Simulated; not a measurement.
# SiC/TaC: a contact from a semiconductor to a metal, part 2 of 2

Is SiC/TaC a contact for electrons or for holes? The semiconductor is SiC zinc blende(111), undoped, with its far face capped by hydrogen, and the metal is TaC rock salt(111), in direct contact. After relaxation the nearest pair at the metal is Ta–Si at 3.00 Å, at a slant. The common net has a side of 3.097 Å, which strains the semiconductor by +0.0 % and the metal by -2.2 %, against typed lattice constants near PBE's. The first steps treat the bulk crystals alone.

PBE DFT, plane waves, PAW files (the session's first sound run).

So far. Step 5 (The contact's transmission, atomic planes in the …): The semiconductor's channels close between -0.80 and +0.65 eV. In the worse lead the potential repeats within 13 meV, which the program lets pass. At one or more of this run's solves the program warned of density in the dipole ramp over its bound, where dipole, forces and levels can be off. Step 6 (T(E) from the semiconductor into the metal, atomic …): The semiconductor's channels close between -0.85 and +0.60 eV.

### Step 7. The same cell, other settings

This step: PBE DFT, plane waves, PAW files; ballistic transmission by layer matching between semi-infinite leads; changed: output.transmission.e_range = [-3, 3], output.transmission.de = 0.02.

System of this step: SiC/TaC. The cell holds 34 atoms: 16 C, 10 Si, 7 Ta and 1 H. Cell: a = 3.097 Å, b = 3.097 Å, c = 56.638 Å, α = 90.0°, β = 90.0°, γ = 120.0°. Regions: left electrode, 14 atoms (7 C and 7 Si); barrier, 6 atoms (3 C and 3 Si); right electrode, 13 atoms (7 Ta and 6 C). Vacuum lies along c.

This run repeats an earlier one, its twin (the mis run, 6 atomic planes between the electrodes), with two settings changed (output.transmission.e_range, output.transmission.de; files written aside). It is meant to test what the energy window and step decide. Where the input is shown as a difference, that is against the step before, not the twin.

input.yaml

```yaml
crystal:
  lattice:
    - [3.097, 0.0, 0.0]
    - [-1.5485, 2.6820806755, 0.0]
    - [0.0, 0.0, 56.6377765284]
  atoms:
    - { symbol: C, position: [0.66666667, 0.33333333, 0.1430140888] }
    - { symbol: Si, position: [0.0, 0.0, 0.1541746493] }
    - { symbol: C, position: [0.0, 0.0, 0.1876604818] }
    - { symbol: Si, position: [0.33333333, 0.66666667, 0.1988210423] }
    - { symbol: C, position: [0.33333333, 0.66666667, 0.2323068748] }
    - { symbol: Si, position: [0.66666667, 0.33333333, 0.2434674354] }
    - { symbol: C, position: [0.66666667, 0.33333333, 0.2769532678] }
    - { symbol: Si, position: [0.0, 0.0, 0.2881138284] }
[... 22 atom lines left out ...]
    - { symbol: Ta, position: [0.66666667, 0.33333333, 0.830064634] }
    - { symbol: C, position: [0.0, 0.0, 0.8532361058] }
    - { symbol: Ta, position: [0.33333333, 0.66666667, 0.8764075776] }
    - { symbol: H, position: [0.66666667, 0.33333333, 0.1235924224] }
kpoints:
  mp_grid: { grid: [12, 12, 1] }
scf:
  occupations: { method: fermi_dirac, width: 0.1 }
  max_iter: 150
hamiltonian:
  xc: pbe
efield:
  axis: 3
  dipole_correction: true
output:
  transmission:
    kmesh: [18, 18]
    e_range: [-3, 3]
    de: 0.02
    leads: [[5, 7], [26, 28]]
  dos: { projected: true, e_range: [-6, 5], de: 0.05 }
  write_potential: true
  write_density: true
  volumetric_format: npy
```

Command:

```console
$ dft run input.yaml --threads 4 --pin off --max-ram 10240MiB --backend cpu --events-out ev --progress --plain --runs-dir out
```

Wall time 38 min (4 threads of Arm Neoverse V1, shared host); peak memory 9.3 GiB.

Numbers from this step:

One spin. Table of transmission, zone mean by energy, zero at the Fermi level of the second SCF:

energy (eV), transmission, zone mean and a bar:
```
  -3.0000      0.127 ################
  -2.7600      0.089 ############
  -2.5000      0.053 #######
  -2.2600      0.037 #####
  -2.0000      0.053 #######
  -1.8600      0.113 ###############
  -1.7600      0.098 #############
  -1.5000      0.209 ###########################
  -1.2600      0.155 ####################
  -1.0000      0.030 ####
  -0.7600      0.000 
  -0.5000      0.000 
  -0.2600      0.000 
   0.0000      0.000 
   0.2400      0.000 
   0.5000      0.000 
   0.7400      0.001 
   1.0000      0.003 
   1.2400      0.006 #
   1.5000      0.012 ##
   1.7400      0.037 #####
   2.0000      0.073 #########
   2.2400      0.110 ##############
   2.5000      0.144 ###################
   2.7400      0.159 #####################
   3.0000      0.232 ##############################
```

One spin. Open channels, zone mean against energy, zero at the Fermi level of the second SCF:

| energy (eV) | lower lead | upper lead |
| --- | --- | --- |
| -3.000 | 1.67 | 0.759 |
| -2.800 | 1.71 | 0.667 |
| -2.600 | 1.65 | 0.519 |
| -2.400 | 1.56 | 0.407 |
| -2.200 | 1.39 | 0.333 |
| -2.000 | 1.26 | 0.333 |
| -1.800 | 0.972 | 0.361 |
| -1.600 | 0.676 | 0.590 |
| -1.400 | 0.472 | 0.664 |
| -1.200 | 0.306 | 0.830 |
| -1.000 | 0.157 | 0.861 |
| -0.800 | 0 | 0.972 |
| -0.600 | 0 | 1.02 |
| -0.400 | 0 | 1.07 |
| -0.200 | 0 | 1.13 |
| 0.000 | 0 | 1.20 |
| 0.200 | 0 | 1.33 |
| 0.400 | 0 | 1.37 |
| 0.600 | 0.00926 | 1.46 |
| 0.800 | 0.0648 | 1.49 |
| 1.000 | 0.0648 | 1.65 |
| 1.200 | 0.139 | 1.78 |
| 1.400 | 0.176 | 1.80 |
| 1.600 | 0.231 | 1.64 |
| 1.800 | 0.306 | 1.88 |
| 2.000 | 0.343 | 2.10 |
| 2.200 | 0.472 | 2.14 |
| 2.400 | 0.528 | 2.27 |
| 2.600 | 0.602 | 2.19 |
| 2.800 | 0.639 | 1.87 |
| 3.000 | 0.769 | 1.76 |

Projected DOS an atom over height of the atomic layer and energy from the Fermi level. Layers: H C Si C Si C Si C Si C Si C Si C Si C Si C Si C Si Ta C Ta C Ta C Ta C Ta C Ta C Ta; projections on atoms miss part of the total, and the computed bands can run out at the top of the range; a column is the mean of 3 neighbouring layers, the last of those left over.

Ten even steps from '_' (0.00 states/eV) to '@' (1.92 states/eV), each cell a mean:
```
..............--......--
..............--::==::::
__............==--++==##
____________..==--==--++
______________==--==--**
______________==::==::@@
______________--::--::**
______________::..::..==
______________::..::..--
____________..--..::..==
______________::....__@@
______________..__....##
__..__..__....::__....++
..::..::..::..........==
..--::--::::::....______
..--::--::--::..________
..--::--::--::..........
..--::--::--::::::::::--
..::..::::::::==----==--
......::..::..**%%####::
......::..::..--++++==..
..............::::..::..
```
Columns: height of the atomic layer (Å) from 7.94 to 49.6 (not evenly spaced); rows upwards: energy from the Fermi level (eV) from -6 to 5.

At one or more of this run's solves the program warned of density in the dipole ramp over its bound, where dipole, forces and levels can be off.

### Step 8. Summary of results

- valence edge of the semiconductor lead against the Fermi level, 6 planes: -0.80 eV
- conduction edge of the semiconductor lead against the Fermi level, 6 planes: +0.65 eV
- valence edge of the semiconductor lead against the Fermi level, 10 planes: -0.85 eV
- conduction edge of the semiconductor lead against the Fermi level, 10 planes: +0.60 eV

The metal's Fermi level lies in the gap of the semiconductor, 0.65 eV under the first conduction channel and 0.80 eV over the last valence one, as read in the lead, away from the contact; bands can bend on the way there. The edges are read from the typed mesh and energy grid, to 0.05 eV at best. Adding 4 atomic planes to the layer under the metal moves the conduction edge by -0.05 eV, about one grid step or less. The semiconductor is undoped and only a few nanometres thick, with its far face capped by hydrogen. A semilocal functional narrows gaps, and the two barriers add up to the gap, so their sum is too small. No spin-orbit coupling, phonons, disorder or image charges enter; the interfaces are ordered, one cell wide and lattice-matched by strain. Semilocal gaps are too small, which can bring a band edge of the barrier nearer to the Fermi level than it is.

[Logs are printed without paths, hosts, clocks, repeated set-up lines and the standing remarks that a program may print on its own settings, such as how far it seeks lower states.]

[Hosts, paths, dates, database ids (printed as entryN), source tags and the programs' standing remarks are cut or masked in the printed files.]
